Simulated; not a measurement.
## Si on Ta(100): change of the work function

How does Si on the bridge site change the work function of Ta(100) as the layer fills?

Program: an electronic-structure code. Level of theory: plane-wave DFT, PBE, built-in PAW, in the first sound run; inputs show where later runs differ. Results are calculated unless marked as measured.

This is a report of a sequence of runs, with most program output left out.

### Step 1. Set-up

The cell holds 5 atoms: 5 Ta. Cell: a = 3.310 Å, b = 3.310 Å, c = 24.620 Å, α = 90.0°, β = 90.0°, γ = 90.0°. Vacuum lies along c.

### Step 2. The clean slab

The bare slab comes first, as the zero from which every change is counted. The two lowest layers are held at bulk places and the upper ones relax. The dipole correction removes the false field that a one-sided slab makes across the periodic vacuum, so each face gets a flat vacuum level of its own.

File input.yaml:

```yaml
crystal:
  lattice:
    - [3.31, 0.0, 0.0]
    - [0.0, 3.31, 0.0]
    - [0.0, 0.0, 24.62]
  atoms:
    - { symbol: Ta, position: [0.0, 0.0, 0.3655564582] }
    - { symbol: Ta, position: [0.5, 0.5, 0.4327782291] }
    - { symbol: Ta, position: [0.0, 0.0, 0.5] }
    - { symbol: Ta, position: [0.5, 0.5, 0.5672217709] }
    - { symbol: Ta, position: [0.0, 0.0, 0.6344435418] }
kpoints:
  mp_grid: { grid: [9, 9, 1] }
hamiltonian:
  xc: pbe
scf:
  occupations: { method: fermi_dirac, width: 0.1 }
  convergence: { dr2_threshold: 1.0e-08 }
efield:
  axis: 3
  dipole_correction: true
  ramp_position: 0.97
  ramp_width: 0.06
relax:
  f_tol: 0.02
  max_steps: 60
  constraints: [{ sites: [0, 1] }]
output:
  write_potential: true
  write_density: true
  volumetric_format: npy
```

Launch:

```bash
$ dft run input.yaml --threads 4 --pin off --max-ram 12288MiB --backend cpu --events-out ev --progress --plain --runs-dir out
```

The job ended after 20 s (4 threads of Arm Neoverse V1, shared host; peak memory 0.6 GiB).

Relaxation path:

| step | energy less that of the first step (eV) | largest force component (eV/Å) |
| --- | --- | --- |
| 1 | 0.0000 | 1.4257 |
| 2 | -0.0100 | 1.9585 |
| 3 | -0.1511 | 0.1827 |
| 4 | -0.1533 | 0.0670 |
| 5 | -0.1540 | 0.0082 |

Forces are held to the 8 operations that the run works with; a distortion that breaks them can't arise in this run.

The atoms that moved most (Å):

```csv
atom,dx,dy,dz,length
Ta5,0.000,0.000,-0.165,0.165
Ta4,0.000,0.000,0.047,0.047
Ta3,0.000,0.000,0.013,0.013
```

The relaxed structure:

```xyz
5
Lattice="3.3100 0.0000 0.0000 0.0000 3.3100 0.0000 0.0000 0.0000 24.6200" Properties=species:S:1:pos:R:3
Ta    0.0000    0.0000    9.0000
Ta    1.6550    1.6550   10.6550
Ta    0.0000    0.0000   12.3232
Ta    1.6550    1.6550   14.0124
Ta    0.0000    0.0000   15.4553
```

This step gave:

```yaml
energy_at_zero_smearing: -49657.6592 eV
work_function_upper_face: 3.765 eV
work_function_lower_face: 3.964 eV
dipole_along_the_normal: 0.01202 e·Å
step_between_the_vacuum_levels: -0.1986 eV
```

Running mean over 1.655 Å of the planar mean; the ramp of the sawtooth is left out. Table of electron's electrostatic potential energy less the Fermi level by z:

```csv
z (Å),electron's electrostatic potential energy less the Fermi level (eV)
3.5,3.96
4.0,3.96
4.5,3.96
5.0,3.95
5.5,3.92
6.0,3.84
6.5,3.61
7.0,2.98
7.5,1.23
8.0,-2.61
8.5,-7.25
9.0,-9.78
9.5,-10.3
10.0,-10.2
10.5,-10.1
11.0,-10.0
11.5,-10.0
12.0,-10.1
12.5,-9.99
13.0,-9.83
13.5,-9.96
14.0,-10.7
14.5,-11.9
15.0,-11.9
15.5,-10.3
16.0,-6.91
16.5,-2.14
17.0,1.42
17.5,2.95
18.0,3.48
18.5,3.66
19.0,3.73
19.5,3.75
20.0,3.76
20.5,3.76
21.0,3.76
21.5,3.76
```

The relaxation took 5 steps and lowered the energy by 0.15 eV; the largest force on the free atoms ends at 0.0082 eV/Å.

The work function of the upper face is 3.77 eV.

### Step 3. The covered slab, k-mesh 3×3×1, coverage 0.111 ML

System of this step: Si/Ta(100). The cell holds 46 atoms: 45 Ta and 1 Si. Cell: a = 9.930 Å, b = 9.930 Å, c = 26.898 Å, α = 90.0°, β = 90.0°, γ = 90.0°. Vacuum lies along c.

The clean slab as it ended is repeated in the plane and the adsorbate is set on one face; the cell's size fixes the coverage, and the k-mesh shrinks with it to keep the sampling density about even. Adsorbate and upper layers relax, since the dipole depends on the height.

File input.yaml:

```yaml
crystal:
  lattice:
    - [9.93, 0.0, 0.0]
    - [0.0, 9.93, 0.0]
    - [0.0, 0.0, 26.8978788507]
  atoms:
    - { symbol: Ta, position: [0.0, 0.0, 0.3345988749] }
    - { symbol: Ta, position: [0.1666666667, 0.1666666667, 0.3961278902] }
    - { symbol: Ta, position: [0.0, 0.0, 0.4581465184] }
    - { symbol: Ta, position: [0.1666666667, 0.1666666667, 0.5209496129] }
    - { symbol: Ta, position: [0.0, 0.0, 0.5745899974] }
    - { symbol: Ta, position: [0.0, 0.3333333333, 0.3345988749] }
    - { symbol: Ta, position: [0.1666666667, 0.5, 0.3961278902] }
    - { symbol: Ta, position: [0.0, 0.3333333333, 0.4581465184] }
[... 34 atom lines left out ...]
    - { symbol: Ta, position: [0.6666666667, 0.6666666667, 0.4581465184] }
    - { symbol: Ta, position: [0.8333333333, 0.8333333333, 0.5209496129] }
    - { symbol: Ta, position: [0.6666666667, 0.6666666667, 0.5745899974] }
    - { symbol: Si, position: [0.1666666667, 0.0, 0.6654011251] }
kpoints:
  mp_grid: { grid: [3, 3, 1] }
hamiltonian:
  xc: pbe
scf:
  occupations: { method: fermi_dirac, width: 0.1 }
  convergence: { dr2_threshold: 1.0e-08 }
efield:
  axis: 3
  dipole_correction: true
  ramp_position: 0.97
  ramp_width: 0.06
relax:
  f_tol: 0.02
  max_steps: 60
  constraints:
    - { sites: [0, 1, 5, 6, 10, 11, 15, 16, 20, 21, 25, 26, 30, 31, 35, 36, 40, 41] }
output:
  bader: true
  write_potential: true
  write_density: true
  volumetric_format: npy
```

Run time: 34 min. Hardware: 4 threads; peak memory 8.8 GiB.

The steps of the relaxation:

```
step  energy less that of the first step (eV)  largest force component (eV/Å)
   1                                   0.0000                          2.1956
   2                                  -0.6644                          1.6829
   3                                  -0.9185                          0.3968
   4                                  -1.0427                          0.3716
   5                                  -1.1585                          0.3355
   6                                  -1.1858                          0.2063
   7                                  -1.1949                          0.0489
   8                                  -1.1960                          0.0238
   9                                  -1.1962                          0.0166
```

Forces are held to the 4 operations that the run works with; a distortion that breaks them can't arise in this run.

The atoms that moved most (Å):

```csv
atom,dx,dy,dz,length
Si46,0.000,0.000,-0.917,0.917
Ta5,-0.340,0.000,0.053,0.344
Ta20,0.340,0.000,0.053,0.344
Ta14,0.000,0.053,0.109,0.121
Ta4,0.000,-0.053,0.109,0.121
Ta29,0.038,-0.040,-0.066,0.086
Ta44,-0.038,-0.040,-0.066,0.086
Ta19,0.038,0.040,-0.066,0.086
```

Numbers from this step:

* energy at zero smearing: -447554.4846 eV
* work function, upper face: 3.977 eV
* dipole along the normal: -0.005375 e·Å

Running mean over 1.655 Å of the planar mean; the ramp of the sawtooth is left out. Table of electron's electrostatic potential energy less the Fermi level by z:

```
z (Å)  electron's electrostatic potential energy less the Fermi level (eV)
  3.5                                                                 3.97
  4.0                                                                 3.97
  4.5                                                                 3.96
  5.0                                                                 3.95
  5.5                                                                 3.92
  6.0                                                                 3.84
  6.5                                                                 3.61
  7.0                                                                 2.98
  7.5                                                                 1.23
  8.0                                                                -2.61
  8.5                                                                -7.26
  9.0                                                                -9.79
  9.5                                                                -10.3
 10.0                                                                -10.2
 10.5                                                                -10.1
 11.0                                                                -10.1
 11.5                                                                -10.1
 12.0                                                                -10.1
 12.5                                                                -9.98
 13.0                                                                -9.78
 13.5                                                                -9.88
 14.0                                                                -10.6
 14.5                                                                -11.7
 15.0                                                                -11.8
 15.5                                                                -10.4
 16.0                                                                -7.38
 16.5                                                                -2.97
 17.0                                                                0.546
 17.5                                                                 2.31
 18.0                                                                 3.25
 18.5                                                                 3.73
 19.0                                                                 3.90
 19.5                                                                 3.95
 20.0                                                                 3.97
 20.5                                                                 3.97
 21.0                                                                 3.98
 21.5                                                                 3.98
 22.0                                                                 3.98
 22.5                                                                 3.98
 23.0                                                                 3.98
 23.5                                                                 3.98
```

The relaxation took 9 steps and lowered the energy by 1.2 eV; the largest force on the free atoms ends at 0.017 eV/Å.

The covered face has 3.98 eV, +0.21 eV against the clean one; the bare back face has moved by +0.00 eV, a measure of how thin the slab is.

### Step 4. The covered slab, k-mesh 5×5×1, coverage 0.25 ML

System of this step: Si/Ta(100). The cell holds 21 atoms: 20 Ta and 1 Si. Its edges and angles: a = 6.620 Å, b = 6.620 Å, c = 26.898 Å, α = 90.0°, β = 90.0°, γ = 90.0°. Vacuum lies along c.

Another coverage, to see how the dipoles act on each other as their distance changes.

File input.yaml:

```yaml
crystal:
  lattice:
    - [6.62, 0.0, 0.0]
    - [0.0, 6.62, 0.0]
    - [0.0, 0.0, 26.8978788507]
  atoms:
    - { symbol: Ta, position: [0.0, 0.0, 0.3345988749] }
    - { symbol: Ta, position: [0.25, 0.25, 0.3961278902] }
    - { symbol: Ta, position: [0.0, 0.0, 0.4581465184] }
    - { symbol: Ta, position: [0.25, 0.25, 0.5209496129] }
    - { symbol: Ta, position: [0.0, 0.0, 0.5745899974] }
    - { symbol: Ta, position: [0.0, 0.5, 0.3345988749] }
    - { symbol: Ta, position: [0.25, 0.75, 0.3961278902] }
    - { symbol: Ta, position: [0.0, 0.5, 0.4581465184] }
    - { symbol: Ta, position: [0.25, 0.75, 0.5209496129] }
    - { symbol: Ta, position: [0.0, 0.5, 0.5745899974] }
    - { symbol: Ta, position: [0.5, 0.0, 0.3345988749] }
    - { symbol: Ta, position: [0.75, 0.25, 0.3961278902] }
    - { symbol: Ta, position: [0.5, 0.0, 0.4581465184] }
    - { symbol: Ta, position: [0.75, 0.25, 0.5209496129] }
    - { symbol: Ta, position: [0.5, 0.0, 0.5745899974] }
    - { symbol: Ta, position: [0.5, 0.5, 0.3345988749] }
    - { symbol: Ta, position: [0.75, 0.75, 0.3961278902] }
    - { symbol: Ta, position: [0.5, 0.5, 0.4581465184] }
    - { symbol: Ta, position: [0.75, 0.75, 0.5209496129] }
    - { symbol: Ta, position: [0.5, 0.5, 0.5745899974] }
    - { symbol: Si, position: [0.25, 0.0, 0.6654011251] }
kpoints:
  mp_grid: { grid: [5, 5, 1] }
hamiltonian:
  xc: pbe
scf:
  occupations: { method: fermi_dirac, width: 0.1 }
  convergence: { dr2_threshold: 1.0e-08 }
efield:
  axis: 3
  dipole_correction: true
  ramp_position: 0.97
  ramp_width: 0.06
relax:
  f_tol: 0.02
  max_steps: 60
  constraints: [{ sites: [0, 1, 5, 6, 10, 11, 15, 16] }]
output:
  bader: true
  dos: { projected: true, e_range: [-8, 4] }
  write_potential: true
  write_density: true
  volumetric_format: npy
  elf: true
```

Run time: 9.6 min. Hardware: 4 threads; peak memory 4.3 GiB.

Relaxation path:

```csv
step,energy less that of the first step (eV),largest force component (eV/Å)
1,0.0000,2.1904
2,-0.6603,1.7443
3,-0.9289,0.4126
4,-1.0650,0.3542
5,-1.0860,0.8057
6,-1.1253,0.0688
7,-1.1264,0.0234
8,-1.1269,0.0062
```

Forces are held to the 4 operations that the run works with; a distortion that breaks them can't arise in this run.

The atoms that moved most (Å):

```
atom      dx      dy      dz  length
Si21   0.000   0.000  -0.760   0.760
Ta15   0.218   0.000   0.054   0.225
 Ta5  -0.218   0.000   0.054   0.225
 Ta9   0.000   0.027   0.081   0.085
 Ta4   0.000  -0.027   0.081   0.085
Ta14   0.000   0.047  -0.070   0.084
Ta19   0.000  -0.047  -0.070   0.084
Ta20   0.035   0.000   0.006   0.035
```

The relaxed structure:

```xyz
21
Lattice="6.6200 0.0000 0.0000 0.0000 6.6200 0.0000 0.0000 0.0000 26.8979" Properties=species:S:1:pos:R:3
Ta    0.0000    0.0000    9.0000
Ta    1.6550    1.6550   10.6550
Ta    0.0265    0.0000   12.3086
Ta    1.6550    1.6284   14.0934
Ta   -0.2180    0.0000   15.5089
Ta    0.0000    3.3100    9.0000
Ta    1.6550    4.9650   10.6550
Ta    0.0353    3.3100   12.3252
Ta    1.6550    4.9916   14.0934
Ta   -0.0349    3.3100   15.4609
Ta    3.3100    0.0000    9.0000
Ta    4.9650    1.6550   10.6550
Ta    3.2835    0.0000   12.3086
Ta    4.9650    1.7022   13.9427
Ta    3.5280    0.0000   15.5089
Ta    3.3100    3.3100    9.0000
Ta    4.9650    4.9650   10.6550
Ta    3.2747    3.3100   12.3252
Ta    4.9650    4.9178   13.9427
Ta    3.3449    3.3100   15.4609
Si    1.6550    0.0000   17.1384
```

This step gave:

- energy at zero smearing: -199266.1176 eV
- work function, upper face: 4.262 eV
- work function, lower face: 3.971 eV
- dipole along the normal: -0.07054 e·Å
- step between the vacuum levels: 0.2913 eV

The density of states has structure finer than the step of the table below, so its rows give means over 0.25 eV, whole bins alone (the curve runs from -8 to 1.98 eV). Peaks (eV: height): -2.170: 52.7, -1.710: 40.8, -1.410: 60.3, -1.230: 55.7, -1.080: 44.4, 0.210: 55.2, 0.390: 42.6.

Density of states against energy, zero at the Fermi level; means over each step:

energy (eV), density of states (states/eV a cell) and a bar:
```
    -7.75        1.4 #
    -7.50        3.6 ##
    -7.25        3.8 ##
    -7.00        1.4 #
    -6.75        1.8 #
    -6.50        2.8 ##
    -6.25        1.1 
    -6.00        0.6 
    -5.75        3.5 ##
    -5.50        3.5 ##
    -5.25        4.2 ###
    -5.00        2.1 #
    -4.75        7.6 #####
    -4.50        5.1 ###
    -4.25        9.7 #######
    -4.00       11.9 #########
    -3.75       17.2 #############
    -3.50       14.1 ##########
    -3.25       19.9 ###############
    -3.00       21.5 ################
    -2.75       21.5 ################
    -2.50       16.2 ############
    -2.25       17.7 #############
    -2.00       12.9 #########
    -1.75       25.7 ###################
    -1.50       32.8 #########################
    -1.25       39.6 ##############################
    -1.00       31.7 ########################
    -0.75       26.1 ####################
    -0.50       27.1 ####################
    -0.25       24.8 ###################
     0.00       14.1 ##########
     0.25       28.0 #####################
     0.50       29.4 ######################
     0.75       25.2 ###################
     1.00       21.8 ################
     1.25       15.1 ###########
     1.50       16.0 ############
     1.75       17.6 #############
```

Projected DOS per atom over height of the atomic layer and energy from the Fermi level. Layers: Ta4 Ta4 Ta4 Ta4 Ta4 Si from below.

Ten even steps from '_' (0.00 states/eV) to '@' (2.75 states/eV), each cell a mean:
```
++..--..--..
==......--..
**::::::**::
@@--::::++::
--::::::--::
++--==--==--
++==++==++--
**++****++--
----::----::
::--::--::::
--==--====::
----------..
::::----::..
....::::..__
__......____
____________
____________
____________
____________
__________..
__________**
__________..
```
Columns: height of the atomic layer (Å) from 9 to 17.1 (not evenly spaced); rows upwards: energy from the Fermi level (eV) from -7.96 to 1.95.

ELF in the ca plane at fractional y = 0.000, with atoms of Ta and Si within 0.2 Å of it. It is the smooth field of the valence electrons, not physical close to the nuclei.

Values, 10 rows by 16 columns, each cell a mean:
```
0.56 0.48 0.41 0.43 0.55 0.33 0.43 0.47 0.29 0.33 0.20 0.03 0.00 0.00 0.00 0.00
0.24 0.37 0.50 0.35 0.26 0.45 0.36 0.42 0.20 0.10 0.03 0.01 0.00 0.00 0.00 0.00
0.28 0.54 0.44 0.49 0.37 0.47 0.47 0.32 0.32 0.12 0.02 0.00 0.00 0.00 0.00 0.00
0.34 0.36 0.50 0.33 0.33 0.42 0.36 0.54 0.20 0.12 0.06 0.01 0.00 0.00 0.00 0.00
0.53 0.48 0.36 0.44 0.49 0.31 0.44 0.40 0.34 0.49 0.31 0.05 0.00 0.00 0.00 0.00
0.56 0.48 0.39 0.44 0.54 0.36 0.41 0.56 0.58 0.88 0.62 0.14 0.01 0.00 0.00 0.00
0.24 0.37 0.49 0.35 0.28 0.46 0.45 0.34 0.64 0.83 0.75 0.21 0.01 0.00 0.00 0.00
0.28 0.54 0.44 0.49 0.37 0.46 0.46 0.54 0.48 0.75 0.78 0.23 0.02 0.00 0.00 0.00
0.34 0.36 0.48 0.34 0.37 0.43 0.43 0.31 0.69 0.88 0.73 0.19 0.01 0.00 0.00 0.00
0.53 0.48 0.35 0.44 0.47 0.33 0.42 0.57 0.50 0.82 0.55 0.11 0.01 0.00 0.00 0.00
```
Columns run along c (16.0 Å, from fractional 0.31 to 0.90 of the cell), rows up along a (6.6 Å). Atoms in or near the plane, at fractional coordinates: Ta at (0.33, 0.00), Ta at (0.46, 0.00), Ta at (0.58, 0.97), Ta at (0.33, 0.50), Ta at (0.46, 0.50), Ta at (0.58, 0.53), Si at (0.64, 0.25).

Electrostatic potential energy in the ca plane at fractional y = 0.000, with atoms of Ta and Si within 0.2 Å of it. With pseudopotentials it is smooth inside the atoms' cores, unlike the true potential.

Ten even steps from '0' (-65 eV) to '9' (8 eV), each cell a mean:
```
51015899851015899730015899999999999999999999
64347899975457899851136899999999999999999999
87778999988788999875568999999999999999999999
99999999999999999998889999999999999999999999
99999999999999999998889999999999999999999999
98889999998889999987778999999999999999999999
76567999986568999863347899999999999999999999
52125899863126899740015899999999999999999999
40004799840004799730015899999999999999999999
51015899851005899852136899999999999999999999
64347899874346899976678888999999999999999999
87778999987778999998888645799999999999999999
99999999999999999999997311589999999999999999
99999999999999999999996201489999999999999999
98889999998889999999987423689999999999999999
76567999986567999987788777899999999999999999
52125899862125899864457899999999999999999999
40004799840004799740026899999999999999999999
```
Columns run along c (16.0 Å, from fractional 0.31 to 0.90 of the cell; values clipped at the 3rd and 97th percentile), rows up along a (6.6 Å). Atoms in or near the plane, at fractional coordinates: Ta at (0.33, 0.00), Ta at (0.46, 0.00), Ta at (0.58, 0.97), Ta at (0.33, 0.50), Ta at (0.46, 0.50), Ta at (0.58, 0.53), Si at (0.64, 0.25).

Valence density in the ca plane at fractional y = 0.000, with atoms of Ta and Si within 0.2 Å of it. It is the smooth field of the valence electrons, not physical close to the nuclei.

Ten even steps from '0' (0.0 e/Å³) to '9' (4.3 e/Å³), each cell a mean:
```
49994100038994100169893000000000000000000000
14641000014541000148972000000000000000000000
01110000001110000013320000000000000000000000
00000000000000000001100000000000000000000000
00000000000000000000000000000000000000000000
00000000000000000011110000000000000000000000
02321000012321000026741000000000000000000000
27973000027972000159983000000000000000000000
49895100049895100169893000000000000000000000
49994100049994100137862000000000000000000000
14641000014652000012211100000000000000000000
01110000001110000000001110000000000000000000
00000000000000000000000000000000000000000000
00000000000000000000000000000000000000000000
00000000000000000000001000000000000000000000
02321000012321000001111110000000000000000000
27973000037983000025631000000000000000000000
49895100049895100159983000000000000000000000
```
Columns run along c (16.0 Å, from fractional 0.31 to 0.90 of the cell), rows up along a (6.6 Å). Atoms in or near the plane, at fractional coordinates: Ta at (0.33, 0.00), Ta at (0.46, 0.00), Ta at (0.58, 0.97), Ta at (0.33, 0.50), Ta at (0.46, 0.50), Ta at (0.58, 0.53), Si at (0.64, 0.25).

The relaxation took 8 steps and lowered the energy by 1.1 eV; the largest force on the free atoms ends at 0.0062 eV/Å.

By hand: a sheet of dipoles makes a step −p/(ε₀A) in the electron's potential. With e/ε₀ = 180.95 V·Å, p = -0.07054 e·Å and A = 43.82 Å², that is −180.95 × (-0.07054) / 43.82 = +0.291 eV, and the two vacuum levels of the run differ by +0.291 eV.

The covered face has 4.26 eV, +0.50 eV against the clean one; the bare back face has moved by +0.01 eV, a measure of how thin the slab is.

[end of part 1 of 3]

[Logs are printed without paths, hosts, clocks, repeated set-up lines and the standing remarks that a program may print on its own settings, such as how far it seeks lower states.]

[Hosts, paths, dates, database ids (printed as entryN), source tags and the programs' standing remarks are cut or masked in the printed files.]

[Maps of the electrostatic potential energy from the program leave out the sawtooth potential of an applied field or a dipole correction, so their vacuum need not be flat; planar profiles and work functions include it.]
